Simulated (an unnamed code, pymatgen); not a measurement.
# MgGaGeH: calculated diffraction lines

Space group P3m1 (no. 156), a = 3.9591 Å, c = 4.8193 Å.

```csv
site,atom,x,y,z
1a,Ge,0,0,0.3923
1b,Ga,1/3,2/3,0.5729
1c,Mg,2/3,1/3,0.0451
1b,H,1/3,2/3,0.9184
```

The structure is made up (other elements in a known structure type) and was relaxed with DFT (r2SCAN) in that symmetry; it need not be stable.

Predict the lines for Cu Kα1 X-rays, λ = 1.54056 Å, 10° to 85° (lines of intensity 0.1 or more), with no thermal factor.

```tsv
2θ (°)	d (Å)	I	hkl
18.395	4.8193	52.9	001
25.966	3.4287	16.8	100
32.009	2.7938	100.0	011
37.286	2.4096	6.2	002
45.800	1.9795	45.4	110
45.998	1.9715	40.9	102
49.754	1.8311	23.7	111
53.400	1.7143	2.3	200
56.966	1.6152	18.6	201
57.306	1.6064	0.4	003
60.476	1.5296	8.6	112
63.946	1.4547	17.9	103
66.930	1.3969	13.0	202
72.939	1.2959	1.8	210
75.977	1.2515	15.4	121
76.271	1.2474	0.9	113
79.485	1.2048	0.9	004
82.161	1.1722	8.6	203
84.749	1.1429	7.2	300
84.893	1.1413	13.4	212
```

The strongest lines are 011 at 32.01°, 001 at 18.39° and 110 at 45.80°. These are simulated lines (pymatgen; kinematic powder X-ray diffraction, neutral independent atoms without anomalous dispersion, Lorentz-polarisation factor of an unpolarised beam without monochromator). In this Laue class inequivalent planes fall at the same angle; a line is named by one strong member, which may differ between radiations.

Wall times of the underlying runs (MgGaGeH), all on 4 threads of Arm Neoverse V2, shared host:

| program | run | level | atoms | k-mesh | cutoff | wall time |
| --- | --- | --- | --- | --- | --- | --- |
| pymatgen | X-ray powder pattern | – | – | – | – | 1.2 s |
| unnamed code | cell relaxation | r2SCAN | 4 | 8×8×6 | 500 eV | 31 s |

[Logs are printed without paths, hosts, clocks, repeated set-up lines and the standing remarks that a program may print on its own settings, such as how far it seeks lower states.]

[A formula made up here can match a known compound.]
